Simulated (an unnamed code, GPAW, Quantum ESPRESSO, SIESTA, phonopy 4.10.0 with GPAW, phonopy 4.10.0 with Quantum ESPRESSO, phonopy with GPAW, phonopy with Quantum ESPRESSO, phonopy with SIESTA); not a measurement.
# SrBe3 (Pm-3m): zone-centre modes from displaced atoms

Aim: the zone-centre modes of SrBe3 (Pm-3m) from the forces on displaced atoms, in more than one program.

Main program and level: Quantum ESPRESSO 7.5; DFT PBE, plane waves, GBRV ultrasoft pseudopotentials (first level).

Report form: the programs' logs are mostly left out.

The structure was built from a prototype and need not be the compound's stable phase.

## Step 1: The structure

It takes space group Pm-3m (No. 221, cubic). Conventional cell: a = 4.233 Å, b = 4.233 Å, c = 4.233 Å, α = 90.00°, β = 90.00°, γ = 90.00°. Sr has 12 Be at 2.99 Å nearest. Be has 4 Sr at 2.99 Å and 8 Be at 2.99 Å nearest. Farther neighbours are not listed.

## Step 2: A probe with smearing

A cheap run with smearing and empty bands tells whether the crystal has a gap, which sets the smearing width and the k meshes later on.

This step: DFT PBE, scalar-relativistic, plane waves, PAW; PAW set soft_1 (unnamed code).

input.yaml

```yaml
crystal:
  lattice:
    - [4.23284899, 0.0, 0.0]
    - [0.0, 4.23284899, 0.0]
    - [0.0, 0.0, 4.23284899]
  atoms:
    - { symbol: Sr, position: [0.0, 0.0, 0.0] }
    - { symbol: Be, position: [0.0, 0.5, 0.5] }
    - { symbol: Be, position: [0.5, 0.0, 0.5] }
    - { symbol: Be, position: [0.5, 0.5, 0.0] }
kpoints:
  mp_grid: { grid: [4, 4, 4] }
hamiltonian:
  xc: pbe
  pseudopotentials: { kind: paw, paw: { folder: soft_1 } }
scf:
  occupations: { method: gaussian, width: 0.1 }
output:
  forces: true
  stress: true
  eigenvalues: true
```

Started as:

```console
dft run input.yaml --threads 4 --pin off --max-ram 9216MiB --backend cpu --events-out ev --progress --plain --runs-dir out
```

It took 1.1 s on 4 threads of Arm Neoverse N1, shared host; peak memory 0.29 GiB; 2.3 s of CPU time.

Worked out from the results:

```
pressure          : -0.2193 GPa
volume per atom   : 18.96 Å³
gap on the k-mesh : 0 eV
```

No gap opens on this mesh, so smearing is kept; the start stands at -0.22 GPa.

## Step 3: Relaxing the cell, Quantum ESPRESSO PBE

A level has its own equilibrium cell, which is sought here; levels that aren't relaxed below take the first one's cell. Plane waves with GBRV ultrasoft potentials: the basis doesn't move with the atoms and converges with the cutoff.

This step: DFT PBE, plane waves, GBRV ultrasoft pseudopotentials (Quantum ESPRESSO 7.5).

relax.py

```python
import os
import numpy as np
from ase.io import read, write
from ase.calculators.espresso import Espresso, EspressoProfile
from ase.constraints import FixSymmetry
from ase.optimize import BFGS
from ase.filters import FrechetCellFilter

def calculator(label):
    return Espresso(profile=EspressoProfile(command='mpirun -n 4 pw.x -nk 4', pseudo_dir=os.path.abspath('pseudo')), directory=label,
                    pseudopotentials={'Sr': 'Sr.upf', 'Be': 'Be.upf'}, kpts=(10, 10, 10),
                    input_data=dict(ecutwfc=61.0, ecutrho=366.0, occupations='smearing', smearing='fd', degauss=0.00735, conv_thr=1e-10,
                                    mixing_beta=0.7, electron_maxstep=200, tprnfor=True, tstress=True, disk_io='none'))

atoms = read('POSCAR')
atoms.set_constraint(FixSymmetry(atoms, symprec=1e-3))
atoms.calc = calculator('relax')
opt = BFGS(FrechetCellFilter(atoms), trajectory='relax.traj')
if not opt.run(fmax=0.002, steps=80):
    raise RuntimeError('relaxation not converged')
print('cell', atoms.cell.cellpar().round(4), 'volume per atom', round(atoms.get_volume() / len(atoms), 4))
```

POSCAR

```
Sr Be
 1.0000000000000000
     4.2328489899999999    0.0000000000000000    0.0000000000000000
     0.0000000000000000    4.2328489899999999    0.0000000000000000
     0.0000000000000000    0.0000000000000000    4.2328489899999999
 Sr  Be 
   1   3
Direct
  0.0000000000000000  0.0000000000000000  0.0000000000000000
  0.0000000000000000  0.5000000000000000  0.5000000000000000
  0.5000000000000000  0.0000000000000000  0.5000000000000000
  0.5000000000000000  0.5000000000000000  0.0000000000000000
```

Started as:

```console
python relax.py
```

Relaxation path:

```
step  energy less that of the first step (eV)  volume (Å³)
   1                                   0.0000        75.84
   2                                   0.0000        75.83
   3                                  -0.0001        75.59
```

```csv
"conventional cell, symmetrised",before,after,change
a (Å),4.233,4.228,-0.1 %
b (Å),4.233,4.228,-0.1 %
c (Å),4.233,4.228,-0.1 %
volume (Å³/atom),18.96,18.90,-0.3 %
```

Final coordinates:

```
CELL_PARAMETERS angstrom
4.22822 0.00000 0.00000
0.00000 4.22822 0.00000
0.00000 0.00000 4.22822
ATOMIC_POSITIONS crystal
Sr 0.00000 0.00000 0.00000
Be 0.00000 0.50000 0.50000
Be 0.50000 0.00000 0.50000
Be 0.50000 0.50000 0.00000
```

Numbers from this step:

```
volume per atom : 18.90 Å³
```

The cutoff is raised for this step, since the stress converges more slowly than the forces and a low one would shrink the cell.

## Step 4: Displaced cells, Quantum ESPRESSO PBE (own cell)

At the zone centre all cells move alike, so single atoms of the unit cell are moved, by 0.02 Å along the few directions that symmetry leaves unlike.

forces.py

```python
import os
import numpy as np
from ase.io import read, write
from ase.calculators.espresso import Espresso, EspressoProfile
from glob import glob

def calculator(label):
    return Espresso(profile=EspressoProfile(command='mpirun -n 4 pw.x -nk 4', pseudo_dir=os.path.abspath('pseudo')), directory=label,
                    pseudopotentials={'Sr': 'Sr.upf', 'Be': 'Be.upf'}, kpts=(10, 10, 10),
                    input_data=dict(ecutwfc=45.0, ecutrho=270.0, occupations='smearing', smearing='fd', degauss=0.00735, conv_thr=1e-10,
                                    mixing_beta=0.7, electron_maxstep=200, tprnfor=True, tstress=False, disk_io='none'))

forces = []
for name in sorted(glob('POSCAR-*')):
    atoms = read(name, format='vasp')
    atoms.calc = calculator(name.replace('POSCAR', 'disp'))
    forces.append(atoms.get_forces())
    print(name, 'energy', round(atoms.get_potential_energy(), 6), 'eV  largest force', round(float(abs(forces[-1]).max()), 5), 'eV/A', flush=True)
np.save('forces.npy', np.array(forces))
```

POSCAR

```
Sr Be
 1.0000000000000000
     4.2282153000000013    0.0000000000000000    0.0000000000000000
     0.0000000000000000    4.2282153000000013    0.0000000000000000
     0.0000000000000000    0.0000000000000000    4.2282153000000013
 Sr  Be 
   1   3
Direct
  0.0000000000000000  0.0000000000000000  0.0000000000000000
  0.0000000000000000  0.5000000000000000  0.5000000000000000
  0.5000000000000000  0.0000000000000000  0.5000000000000000
  0.5000000000000000  0.5000000000000000  0.0000000000000000
```

displace.py

```python
import phonopy
from phonopy.interface.calculator import read_crystal_structure, write_supercells_with_displacements

cell, info = read_crystal_structure('POSCAR', interface_mode='vasp')
ph = phonopy.Phonopy(cell, supercell_matrix=[1, 1, 1], primitive_matrix='P')
ph.generate_displacements(distance=0.02)
write_supercells_with_displacements('vasp', ph.supercell, ph.supercells_with_displacements)
ph.save('phonopy_disp.yaml')
print(len(ph.supercells_with_displacements), 'displaced supercells of', len(ph.supercell), 'atoms')
```

Started as:

```console
python displace.py
python forces.py
```

The largest force components lie between 0.046 and 0.14 eV/Å. The forces are taken at 45 Ry, well under the cutoff of the relaxation, so they carry a larger basis error.

## Step 5: From forces to phonons, Quantum ESPRESSO PBE (own cell)

Forces over shifts give the constants, symmetry fills in the rest, and the drift of the forces is removed so that the acoustic modes vanish at Γ.

phonons.py

```python
import numpy as np
import phonopy

ph = phonopy.load('phonopy_disp.yaml', produce_fc=False, is_nac=False)
f = np.load('forces.npy')
ph.forces = f - f.mean(axis=1, keepdims=True)
ph.produce_force_constants()
ph.symmetrize_force_constants()
ph.run_qpoints([[0, 0, 0]])
print('THz', np.round(ph.qpoints.frequencies[0], 3))
ph.set_irreps([0, 0, 0], degeneracy_tolerance=0.05)
ph.show_irreps()
```

Started as:

```console
python phonons.py
```

Numbers from this step:

```yaml
highest_optical_zone_centre_mode_no_lo_to_term: 320.6 cm⁻¹
lowest_optical_zone_centre_mode: -309.8 cm⁻¹
```

No LO-TO term; unit eigenvectors of the mass-weighted matrix. Modes at Γ, with each element's share of the kinetic energy (negative means imaginary):

| mode | frequency (cm⁻¹) | symmetry | Sr % | Be % |
| --- | --- | --- | --- | --- |
| 1 | -309.8 | T1u | 2 | 98 |
| 2 | -309.8 | T1u | 2 | 98 |
| 3 | -309.8 | T1u | 2 | 98 |
| 4 | 0.0 | T1u | 76 | 24 |
| 5 | 0.0 | T1u | 76 | 24 |
| 6 | 0.0 | T1u | 76 | 24 |
| 7 | 285.2 | T2u | 0 | 100 |
| 8 | 285.2 | T2u | 0 | 100 |
| 9 | 285.2 | T2u | 0 | 100 |
| 10 | 320.6 | T1u | 22 | 78 |
| 11 | 320.6 | T1u | 22 | 78 |
| 12 | 320.6 | T1u | 22 | 78 |

Displacements in mode 2 (-309.8 cm⁻¹), the largest set to 1:
```
Sr1  0.00 -0.04  0.02
Be2  0.00 -0.28  0.15
Be3  0.00  1.00  0.15
Be4  0.00 -0.28 -0.55
```

Displacements in mode 10 (320.6 cm⁻¹), the largest set to 1:
```
Sr1  0.00  0.07 -0.25
Be2  0.00 -0.29  1.00
Be3  0.00 -0.13  1.00
Be4  0.00 -0.29  0.45
```

The lowest optical mode at Γ is imaginary, 310i cm⁻¹.

## Step 6: The level's own cell, GPAW PBE

A level has its own equilibrium cell, which is sought here; levels that aren't relaxed below take the first one's cell. Plane waves don't move with the atoms and converge with the cutoff; the PAW setups add fixed atomic parts.

This step: DFT PBE, scalar-relativistic, plane waves, GPAW PAW setups (GPAW 26.7.0).

relax.py

```python
import os
import numpy as np
from ase.io import read, write
from gpaw import GPAW, PW, FermiDirac
from ase.constraints import FixSymmetry
from ase.optimize import BFGS
from ase.filters import FrechetCellFilter

def calculator(label):
    return GPAW(mode=PW(850), xc='PBE', kpts={'size': (10, 10, 10), 'gamma': True}, occupations=FermiDirac(0.1),
                convergence={'forces': 1e-4, 'density': 1e-7}, maxiter=200, txt=label + '.txt')

atoms = read('POSCAR')
atoms.set_constraint(FixSymmetry(atoms, symprec=1e-3))
atoms.calc = calculator('relax')
opt = BFGS(FrechetCellFilter(atoms), trajectory='relax.traj')
if not opt.run(fmax=0.002, steps=80):
    raise RuntimeError('relaxation not converged')
print('cell', atoms.cell.cellpar().round(4), 'volume per atom', round(atoms.get_volume() / len(atoms), 4))
```

POSCAR is that of step 4.

Started as:

```console
mpirun -n 4 gpaw python relax.py
```

The steps of the relaxation:

```
step  energy less that of the first step (eV)  volume (Å³)
   1                                   0.0000        75.59
   2                                   0.0000        75.62
   3                                  -0.0004        76.07
```

```csv
"conventional cell, symmetrised",before,after,change
a (Å),4.228,4.237,+0.2 %
b (Å),4.228,4.237,+0.2 %
c (Å),4.228,4.237,+0.2 %
volume (Å³/atom),18.90,19.02,+0.6 %
```

Final coordinates:

```
Sr Be
1.0
     4.23720    0.00000    0.00000
     0.00000    4.23720    0.00000
     0.00000    0.00000    4.23720
Sr Be
1 3
Direct
  0.00000 0.00000 0.00000
  0.00000 0.50000 0.50000
  0.50000 0.00000 0.50000
  0.50000 0.50000 0.00000
```

Numbers from this step:

- volume per atom: 19.02 Å³

Its volume is 0.6 % above that of the first level. The cutoff is raised for this step, since the stress converges more slowly than the forces and a low one would shrink the cell.

## Step 7: Displaced cells, GPAW PBE (own cell)

forces.py

```python
import os
import numpy as np
from ase.io import read, write
from gpaw import GPAW, PW, FermiDirac
from glob import glob
from ase.parallel import parprint, world

def calculator(label):
    return GPAW(mode=PW(650), xc='PBE', kpts={'size': (10, 10, 10), 'gamma': True}, occupations=FermiDirac(0.1),
                convergence={'forces': 1e-4, 'density': 1e-7}, maxiter=200, txt=label + '.txt')

forces = []
for name in sorted(glob('POSCAR-*')):
    atoms = read(name, format='vasp')
    atoms.calc = calculator(name.replace('POSCAR', 'disp'))
    forces.append(atoms.get_forces())
    parprint(name, 'energy', round(atoms.get_potential_energy(), 6), 'eV  largest force', round(float(abs(forces[-1]).max()), 5), 'eV/A', flush=True)
if world.rank == 0:
    np.save('forces.npy', np.array(forces))
```

POSCAR

```
Sr Be
 1.0000000000000000
     4.2371994999999982    0.0000000000000000    0.0000000000000000
     0.0000000000000000    4.2371994999999982    0.0000000000000000
     0.0000000000000000    0.0000000000000000    4.2371994999999982
 Sr  Be 
   1   3
Direct
  0.0000000000000000  0.0000000000000000  0.0000000000000000
  0.0000000000000000  0.5000000000000000  0.5000000000000000
  0.5000000000000000  0.0000000000000000  0.5000000000000000
  0.5000000000000000  0.5000000000000000  0.0000000000000000
```

displace.py is that of step 4.

Started as:

```console
python displace.py
mpirun -n 4 gpaw python forces.py
```

Worked out from the results:

- net force left over, by displaced cell: 1.00e-5, 0 eV/Å

The largest force components lie between 0.047 and 0.13 eV/Å. The forces are taken at 650 eV, well under the cutoff of the relaxation, so they carry a larger basis error.

## Step 8: Force constants by phonopy, GPAW PBE (own cell)

phonons.py is that of step 5.

Started as:

```console
python phonons.py
```

Worked out from the results:

```yaml
highest_optical_zone_centre_mode_no_lo_to_term: 320.8 cm⁻¹
lowest_optical_zone_centre_mode: -310.9 cm⁻¹
```

No LO-TO term; unit eigenvectors of the mass-weighted matrix. The modes at Γ (shares of kinetic energy by element, %) (negative means imaginary):

```csv
mode,frequency (cm⁻¹),symmetry,Sr %,Be %
1,-310.9,T1u,2,98
2,-310.9,T1u,2,98
3,-310.9,T1u,2,98
4,0.0,T1u,76,24
5,0.0,T1u,76,24
6,0.0,T1u,76,24
7,288.4,T2u,0,100
8,288.4,T2u,0,100
9,288.4,T2u,0,100
10,320.8,T1u,22,78
11,320.8,T1u,22,78
12,320.8,T1u,22,78
```

The highest optical mode goes from 320.6 cm⁻¹ in the first level to 320.8 cm⁻¹, in a cell 0.6 % larger.

## Step 9: The two compared: Quantum ESPRESSO PBE GBRV ultrasoft 45 (own cell) and GPAW PBE 650 (own cell)

Both runs label their modes, so like is set beside like.

Worked out from the results:

| Property | Result |
| --- | --- |
| root-mean-square difference | 1.98 cm⁻¹ |
| largest difference | 3.25 cm⁻¹ |

Optical modes, paired by symmetry label. Frequencies side by side, by row:

```csv
q (reciprocal lattice),mode,Quantum ESPRESSO PBE GBRV ultrasoft 45 (own cell) (cm⁻¹),GPAW PBE 650 (own cell) (cm⁻¹)
0 0 0,1,-309.8,-310.9
0 0 0,2,-309.8,-310.9
0 0 0,3,-309.8,-310.9
0 0 0,7,285.2,288.4
0 0 0,8,285.2,288.4
0 0 0,9,285.2,288.4
0 0 0,10,320.6,320.8
0 0 0,11,320.6,320.8
0 0 0,12,320.6,320.8
```

The largest difference on the solved modes is 3.2 cm⁻¹, 1.0 % of the first level's highest frequency, on a mode that goes from 285 to 288 cm⁻¹.

(Continued in part 2 of 2.)

[Host names and launcher messages were left out of these logs when they were recorded.]

[Logs are printed without paths, hosts, clocks, repeated set-up lines and the standing remarks that a program may print on its own settings, such as how far it seeks lower states.]

[Hosts, paths, dates, database ids (printed as entryN), source tags and the programs' standing remarks are cut or masked in the printed files.]
